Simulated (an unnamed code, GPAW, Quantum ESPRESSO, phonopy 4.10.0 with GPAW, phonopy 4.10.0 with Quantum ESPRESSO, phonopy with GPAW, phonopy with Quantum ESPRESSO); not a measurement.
# SiCl3 (Pm-3m): converging finite-displacement phonons

Aim: how the phonons of SiCl3 (Pm-3m) from displaced cells move with one setting.

Method: DFT LDA, scalar-relativistic, plane waves, JTH PAW pseudopotentials (first level), in Quantum ESPRESSO 7.5.

This is a report of a sequence of runs, with most program output left out.

The structure was built from a prototype and need not be the compound's stable phase.

## Step 1: The starting structure

Symmetry: Pm-3m, No. 221, cubic system. The conventional cell has a = 4.784 Å, b = 4.784 Å, c = 4.784 Å, α = 90.00°, β = 90.00°, γ = 90.00°. Si has 6 Cl at 2.39 Å nearest. Cl has 2 Si at 2.39 Å nearest. Farther neighbours and most contacts between anions are not listed.

## Step 2: A first look

A cheap run with smearing and empty bands tells whether the crystal has a gap, which sets the smearing width and the k meshes later on.

This step: DFT LDA, scalar-relativistic, plane waves, PAW; PAW set soft_1 (unnamed code).

The input, input.yaml:

```yaml
crystal:
  lattice:
    - [4.78398, 0.0, 0.0]
    - [0.0, 4.78398, 0.0]
    - [0.0, 0.0, 4.78398]
  atoms:
    - { symbol: Si, position: [0.0, 0.0, 0.0] }
    - { symbol: Cl, position: [0.5, 0.0, 0.0] }
    - { symbol: Cl, position: [0.0, 0.0, 0.5] }
    - { symbol: Cl, position: [0.0, 0.5, 0.0] }
kpoints:
  mp_grid: { grid: [4, 4, 4] }
hamiltonian:
  xc: lda
  pseudopotentials: { kind: paw, paw: { folder: soft_1 }, xc_functional: pbe }
scf:
  occupations: { method: gaussian, width: 0.1 }
output:
  forces: true
  stress: true
  eigenvalues: true
```

Command:

```console
dft run input.yaml --threads 4 --pin off --max-ram 9216MiB --backend cpu --events-out ev --progress --plain --runs-dir out
```

The job ended after 0.39 s (4 threads of Arm Neoverse V2, shared host; peak memory 0.29 GiB; 1.1 s of CPU time).

Worked out from the results:

| Quantity | Value |
| --- | --- |
| pressure | -4.237 GPa |
| volume per atom | 27.37 Å³ |
| gap on the k-mesh | 0 eV |

No gap opens on this mesh, so smearing is kept; the start stands at -4.2 GPa.

## Step 3: Relaxing the cell, Quantum ESPRESSO LDA

A level has its own equilibrium cell, which is sought here; levels that aren't relaxed below take the first one's cell. Plane waves with JTH PAW potentials: the basis doesn't move with the atoms and converges with the cutoff.

This step: DFT LDA, scalar-relativistic, plane waves, JTH PAW pseudopotentials (Quantum ESPRESSO 7.5).

The input, relax.py:

```python
import os
import numpy as np
from ase.io import read, write
from ase.calculators.espresso import Espresso, EspressoProfile
from ase.constraints import FixSymmetry
from ase.optimize import BFGS
from ase.filters import FrechetCellFilter

def calculator(label):
    return Espresso(profile=EspressoProfile(command='mpirun -n 4 pw.x -nk 4', pseudo_dir=os.path.abspath('pseudo')), directory=label,
                    pseudopotentials={'Si': 'Si.upf', 'Cl': 'Cl.upf'}, kpts=(10, 10, 10),
                    input_data=dict(ecutwfc=54.0, ecutrho=270.0, occupations='smearing', smearing='fd', degauss=0.00735, conv_thr=1e-10,
                                    mixing_beta=0.7, electron_maxstep=200, tprnfor=True, tstress=True, disk_io='none'))

atoms = read('POSCAR')
atoms.set_constraint(FixSymmetry(atoms, symprec=1e-3))
atoms.calc = calculator('relax')
opt = BFGS(FrechetCellFilter(atoms), trajectory='relax.traj')
if not opt.run(fmax=0.002, steps=80):
    raise RuntimeError('relaxation not converged')
print('cell', atoms.cell.cellpar().round(4), 'volume per atom', round(atoms.get_volume() / len(atoms), 4))
```

The input, POSCAR:

```
Si Cl
 1.0000000000000000
     4.7839799999999997    0.0000000000000000    0.0000000000000000
     0.0000000000000000    4.7839799999999997    0.0000000000000000
     0.0000000000000000    0.0000000000000000    4.7839799999999997
 Si  Cl 
   1   3
Direct
  0.0000000000000000  0.0000000000000000  0.0000000000000000
  0.5000000000000000  0.0000000000000000  0.0000000000000000
  0.0000000000000000  0.0000000000000000  0.5000000000000000
  0.0000000000000000  0.5000000000000000  0.0000000000000000
```

Command:

```console
python relax.py
```

Step by step:

```
step  energy less that of the first step (eV)  volume (Å³)
   1                                   0.0000       109.49
   2                                  -0.0206       108.66
   3                                  -0.1461        97.70
   4                                  -0.1485        99.06
   5                                  -0.1486        98.93
```

```
conventional cell, symmetrised  before  after  change
                         a (Å)   4.784  4.625  -3.3 %
                         b (Å)   4.784  4.625  -3.3 %
                         c (Å)   4.784  4.625  -3.3 %
              volume (Å³/atom)   27.37  24.73  -9.6 %
```

The relaxed structure:

```xyz
4
Lattice="4.6249 0.0000 0.0000 0.0000 4.6249 0.0000 0.0000 0.0000 4.6249" Properties=species:S:1:pos:R:3 pbc="T T T"
Si    0.0000    0.0000    0.0000
Cl    2.3125    0.0000    0.0000
Cl    0.0000    0.0000    2.3125
Cl    0.0000    2.3125    0.0000
```

Numbers from this step:

```yaml
volume_per_atom: 24.73 Å³
```

The cutoff is raised for this step, since the stress converges more slowly than the forces and a low one would shrink the cell.

## Step 4: Displaced cells, Quantum ESPRESSO LDA (own cell)

At the zone centre all cells move alike, so single atoms of the unit cell are moved, by 0.02 Å along the few directions that symmetry leaves unlike. A plane-wave run of another program serves as the yardstick of the series.

The input, forces.py:

```python
import os
import numpy as np
from ase.io import read, write
from ase.calculators.espresso import Espresso, EspressoProfile
from glob import glob

def calculator(label):
    return Espresso(profile=EspressoProfile(command='mpirun -n 4 pw.x -nk 4', pseudo_dir=os.path.abspath('pseudo')), directory=label,
                    pseudopotentials={'Si': 'Si.upf', 'Cl': 'Cl.upf'}, kpts=(10, 10, 10),
                    input_data=dict(ecutwfc=40.0, ecutrho=200.0, occupations='smearing', smearing='fd', degauss=0.00735, conv_thr=1e-10,
                                    mixing_beta=0.7, electron_maxstep=200, tprnfor=True, tstress=False, disk_io='none'))

forces = []
for name in sorted(glob('POSCAR-*')):
    atoms = read(name, format='vasp')
    atoms.calc = calculator(name.replace('POSCAR', 'disp'))
    forces.append(atoms.get_forces())
    print(name, 'energy', round(atoms.get_potential_energy(), 6), 'eV  largest force', round(float(abs(forces[-1]).max()), 5), 'eV/A', flush=True)
np.save('forces.npy', np.array(forces))
```

The input, POSCAR:

```
Si Cl
 1.0000000000000000
     4.6249203999999988    0.0000000000000000    0.0000000000000000
     0.0000000000000000    4.6249203999999988    0.0000000000000000
     0.0000000000000000    0.0000000000000000    4.6249203999999988
 Si  Cl 
   1   3
Direct
  0.0000000000000000  0.0000000000000000  0.0000000000000000
  0.5000000000000000  0.0000000000000000  0.0000000000000000
  0.0000000000000000  0.0000000000000000  0.5000000000000000
  0.0000000000000000  0.5000000000000000  0.0000000000000000
```

The input, displace.py:

```python
import phonopy
from phonopy.interface.calculator import read_crystal_structure, write_supercells_with_displacements

cell, info = read_crystal_structure('POSCAR', interface_mode='vasp')
ph = phonopy.Phonopy(cell, supercell_matrix=[1, 1, 1], primitive_matrix='P')
ph.generate_displacements(distance=0.02)
write_supercells_with_displacements('vasp', ph.supercell, ph.supercells_with_displacements)
ph.save('phonopy_disp.yaml')
print(len(ph.supercells_with_displacements), 'displaced supercells of', len(ph.supercell), 'atoms')
```

Command:

```console
python displace.py
python forces.py
```

The largest force components lie between 0.042 and 0.079 eV/Å. The forces are taken at 40 Ry, well under the cutoff of the relaxation, so they carry a larger basis error.

## Step 5: From forces to phonons, Quantum ESPRESSO LDA (own cell)

Forces over shifts give the constants, symmetry fills in the rest, and the drift of the forces is removed so that the acoustic modes vanish at Γ.

The input, phonons.py:

```python
import numpy as np
import phonopy

ph = phonopy.load('phonopy_disp.yaml', produce_fc=False, is_nac=False)
f = np.load('forces.npy')
ph.forces = f - f.mean(axis=1, keepdims=True)
ph.produce_force_constants()
ph.symmetrize_force_constants()
ph.run_qpoints([[0, 0, 0]])
print('THz', np.round(ph.qpoints.frequencies[0], 3))
ph.set_irreps([0, 0, 0], degeneracy_tolerance=0.05)
ph.show_irreps()
```

Command:

```console
python phonons.py
```

Numbers from this step:

* highest optical zone-centre mode (no LO-TO term): 211.2 cm⁻¹
* lowest optical zone-centre mode: -221.1 cm⁻¹

No LO-TO term; unit eigenvectors of the mass-weighted matrix. Modes at Γ, with each element's share of the kinetic energy (negative means imaginary):

```
mode  frequency (cm⁻¹)  symmetry  Si %  Cl %
   1            -221.1       T1u    79    21
   2            -221.1       T1u    79    21
   3            -221.1       T1u    79    21
   4               0.0       T1u    21    79
   5               0.0       T1u    21    79
   6               0.0       T1u    21    79
   7              91.3       T2u     0   100
   8              91.3       T2u     0   100
   9              91.3       T2u     0   100
  10             211.2       T1u     0   100
  11             211.2       T1u     0   100
  12             211.2       T1u     0   100
```

Displacements in mode 3 (-221.1 cm⁻¹), the largest set to 1:
```
Si1  0.00 -0.07  1.00
Cl2  0.00  0.02 -0.23
Cl3  0.00  0.02 -0.33
Cl4  0.00  0.02 -0.23
```

Displacements in mode 11 (211.2 cm⁻¹), the largest set to 1:
```
Si1  0.00  0.03  0.09
Cl2  0.02 -0.18 -0.54
Cl3 -0.01 -0.18  1.00
Cl4 -0.01  0.34 -0.54
```

The lowest optical mode at Γ is imaginary, 221i cm⁻¹.

## Step 6: Forces on displaced atoms, cutoff 800 eV

The cutoff sets the plane-wave basis or, with atomic orbitals, the real-space grid on which the energy ripples as atoms move; second derivatives magnify both errors, so it is scanned. Plane waves don't move with the atoms and converge with the cutoff; the PAW setups add fixed atomic parts.

This step: DFT LDA, scalar-relativistic, plane waves, GPAW PAW setups (GPAW 26.7.0).

The input, forces.py:

```python
import os
import numpy as np
from ase.io import read, write
from gpaw import GPAW, PW, FermiDirac
from glob import glob
from ase.parallel import parprint, world

def calculator(label):
    return GPAW(mode=PW(800), xc='LDA', kpts={'size': (10, 10, 10), 'gamma': True}, occupations=FermiDirac(0.1),
                convergence={'forces': 1e-4, 'density': 1e-7}, maxiter=200, txt=label + '.txt')

forces = []
for name in sorted(glob('POSCAR-*')):
    atoms = read(name, format='vasp')
    atoms.calc = calculator(name.replace('POSCAR', 'disp'))
    forces.append(atoms.get_forces())
    parprint(name, 'energy', round(atoms.get_potential_energy(), 6), 'eV  largest force', round(float(abs(forces[-1]).max()), 5), 'eV/A', flush=True)
if world.rank == 0:
    np.save('forces.npy', np.array(forces))
```

POSCAR is that of step 4.

displace.py is that of step 4.

Command:

```console
python displace.py
mpirun -n 4 gpaw python forces.py
```

The largest force components lie between 0.047 and 0.075 eV/Å.

## Step 7: Force constants by phonopy, cutoff 800 eV

phonons.py is that of step 5.

Command:

```console
python phonons.py
```

The highest optical mode goes from 211 cm⁻¹ in the first run to 215 cm⁻¹ in the same cell.

## Step 8: The two compared: Quantum ESPRESSO LDA JTH PAW 40 (own cell) and GPAW LDA 800

Both runs label their modes, so like is set beside like.

Numbers from this step:

```yaml
root_mean_square_difference: 4.43 cm⁻¹
largest_difference: 6.66 cm⁻¹
```

Optical modes, paired by symmetry label. Frequencies side by side, by row:

```
q (reciprocal lattice)  mode  Quantum ESPRESSO LDA JTH PAW 40 (own cell) (cm⁻¹)  GPAW LDA 800 (cm⁻¹)
                 0 0 0     1                                             -221.1               -214.5
                 0 0 0     2                                             -221.1               -214.5
                 0 0 0     3                                             -221.1               -214.5
                 0 0 0     7                                              91.31                 90.2
                 0 0 0     8                                              91.31                 90.2
                 0 0 0     9                                              91.31                 90.2
                 0 0 0    10                                              211.2                214.8
                 0 0 0    11                                              211.2                214.8
                 0 0 0    12                                              211.2                214.8
```

The largest difference on the solved modes is 6.7 cm⁻¹, 3.0 % of the first level's largest frequency in size, on a mode that goes from 221i to 214i cm⁻¹.

## Step 9: Displaced cells, cutoff 200 eV

forces.py, as its differences from that of step 6:

```diff
@@ -8,3 +8,3 @@
 def calculator(label):
-    return GPAW(mode=PW(800), xc='LDA', kpts={'size': (10, 10, 10), 'gamma': True}, occupations=FermiDirac(0.1),
+    return GPAW(mode=PW(200), xc='LDA', kpts={'size': (10, 10, 10), 'gamma': True}, occupations=FermiDirac(0.1),
                 convergence={'forces': 1e-4, 'density': 1e-7}, maxiter=200, txt=label + '.txt')
```

POSCAR is that of step 6.

displace.py is that of step 6.

Command:

```console
python displace.py
mpirun -n 4 gpaw python forces.py
```

The largest force components lie between 0.046 and 0.074 eV/Å.

## Step 10: Force constants by phonopy, cutoff 200 eV

phonons.py is that of step 7.

Command:

```console
python phonons.py
```

The highest optical mode goes from 211.2 cm⁻¹ in the first run to 211.1 cm⁻¹ in the same cell.

## Step 11: The two compared: Quantum ESPRESSO LDA JTH PAW 40 (own cell) and GPAW LDA 200

Numbers from this step:

```
root-mean-square difference : 5.72 cm⁻¹
largest difference          : 8.25 cm⁻¹
```

Optical modes, paired by symmetry label. Frequencies side by side, by row:

```
q (reciprocal lattice)  mode  Quantum ESPRESSO LDA JTH PAW 40 (own cell) (cm⁻¹)  GPAW LDA 200 (cm⁻¹)
                 0 0 0     1                                             -221.1               -212.9
                 0 0 0     2                                             -221.1               -212.9
                 0 0 0     3                                             -221.1               -212.9
                 0 0 0     7                                              91.31                85.83
                 0 0 0     8                                              91.31                85.83
                 0 0 0     9                                              91.31                85.83
                 0 0 0    10                                              211.2                211.1
                 0 0 0    11                                              211.2                211.1
                 0 0 0    12                                              211.2                211.1
```

The largest difference on the solved modes is 8.2 cm⁻¹, 3.7 % of the first level's largest frequency in size, on a mode that goes from 221i to 213i cm⁻¹.

## Step 12: Forces on displaced atoms, cutoff 300 eV

forces.py, as its differences from that of step 9:

```diff
@@ -8,3 +8,3 @@
 def calculator(label):
-    return GPAW(mode=PW(200), xc='LDA', kpts={'size': (10, 10, 10), 'gamma': True}, occupations=FermiDirac(0.1),
+    return GPAW(mode=PW(300), xc='LDA', kpts={'size': (10, 10, 10), 'gamma': True}, occupations=FermiDirac(0.1),
                 convergence={'forces': 1e-4, 'density': 1e-7}, maxiter=200, txt=label + '.txt')
```

POSCAR is that of step 9.

displace.py is that of step 9.

Command:

```console
python displace.py
mpirun -n 4 gpaw python forces.py
```

The largest force components lie between 0.046 and 0.074 eV/Å.

## Step 13: Force constants by phonopy, cutoff 300 eV

phonons.py is that of step 10.

Command:

```console
python phonons.py
```

The highest optical mode goes from 211.2 cm⁻¹ in the first run to 212.7 cm⁻¹ in the same cell.

## Step 14: The two compared: Quantum ESPRESSO LDA JTH PAW 40 (own cell) and GPAW LDA 300

Worked out from the results:

| Item | Value |
| --- | --- |
| root-mean-square difference | 6.9 cm⁻¹ |
| largest difference | 8.63 cm⁻¹ |

Optical modes, paired by symmetry label. Frequencies side by side, by row:

```
q (reciprocal lattice)  mode  Quantum ESPRESSO LDA JTH PAW 40 (own cell) (cm⁻¹)  GPAW LDA 300 (cm⁻¹)
                 0 0 0     1                                             -221.1                 -213
                 0 0 0     2                                             -221.1                 -213
                 0 0 0     3                                             -221.1                 -213
                 0 0 0     7                                              91.31                82.68
                 0 0 0     8                                              91.31                82.68
                 0 0 0     9                                              91.31                82.68
                 0 0 0    10                                              211.2                212.7
                 0 0 0    11                                              211.2                212.7
                 0 0 0    12                                              211.2                212.7
```

The largest difference on the solved modes is 8.6 cm⁻¹, 3.9 % of the first level's largest frequency in size, on a mode that goes from 91 to 83 cm⁻¹.

## Step 15: Forces on displaced atoms, cutoff 400 eV

forces.py, as its differences from that of step 12:

```diff
@@ -8,3 +8,3 @@
 def calculator(label):
-    return GPAW(mode=PW(300), xc='LDA', kpts={'size': (10, 10, 10), 'gamma': True}, occupations=FermiDirac(0.1),
+    return GPAW(mode=PW(400), xc='LDA', kpts={'size': (10, 10, 10), 'gamma': True}, occupations=FermiDirac(0.1),
                 convergence={'forces': 1e-4, 'density': 1e-7}, maxiter=200, txt=label + '.txt')
```

POSCAR is that of step 12.

displace.py is that of step 12.

Command:

```console
python displace.py
mpirun -n 4 gpaw python forces.py
```

The largest force components lie between 0.047 and 0.075 eV/Å.

## Step 16: From forces to phonons, cutoff 400 eV

phonons.py is that of step 13.

Command:

```console
python phonons.py
```

The highest optical mode goes from 211 cm⁻¹ in the first run to 215 cm⁻¹ in the same cell.

## Step 17: Side by side: Quantum ESPRESSO LDA JTH PAW 40 (own cell) and GPAW LDA 400

Numbers from this step:

- root-mean-square difference: 4.23 cm⁻¹
- largest difference: 6.24 cm⁻¹

Optical modes, paired by symmetry label. Frequencies side by side, by row:

```
q (reciprocal lattice)  mode  Quantum ESPRESSO LDA JTH PAW 40 (own cell) (cm⁻¹)  GPAW LDA 400 (cm⁻¹)
                 0 0 0     1                                             -221.1               -214.9
                 0 0 0     2                                             -221.1               -214.9
                 0 0 0     3                                             -221.1               -214.9
                 0 0 0     7                                              91.31                89.52
                 0 0 0     8                                              91.31                89.52
                 0 0 0     9                                              91.31                89.52
                 0 0 0    10                                              211.2                214.6
                 0 0 0    11                                              211.2                214.6
                 0 0 0    12                                              211.2                214.6
```

The largest difference on the solved modes is 6.2 cm⁻¹, 2.8 % of the first level's largest frequency in size, on a mode that goes from 221i to 215i cm⁻¹.

(Part 1 of 2 ends here.)

[Host names and launcher messages were left out of these logs when they were recorded.]

[Logs are printed without paths, hosts, clocks, repeated set-up lines and the standing remarks that a program may print on its own settings, such as how far it seeks lower states.]

[Hosts, paths, dates, database ids (printed as entryN), source tags and the programs' standing remarks are cut or masked in the printed files.]
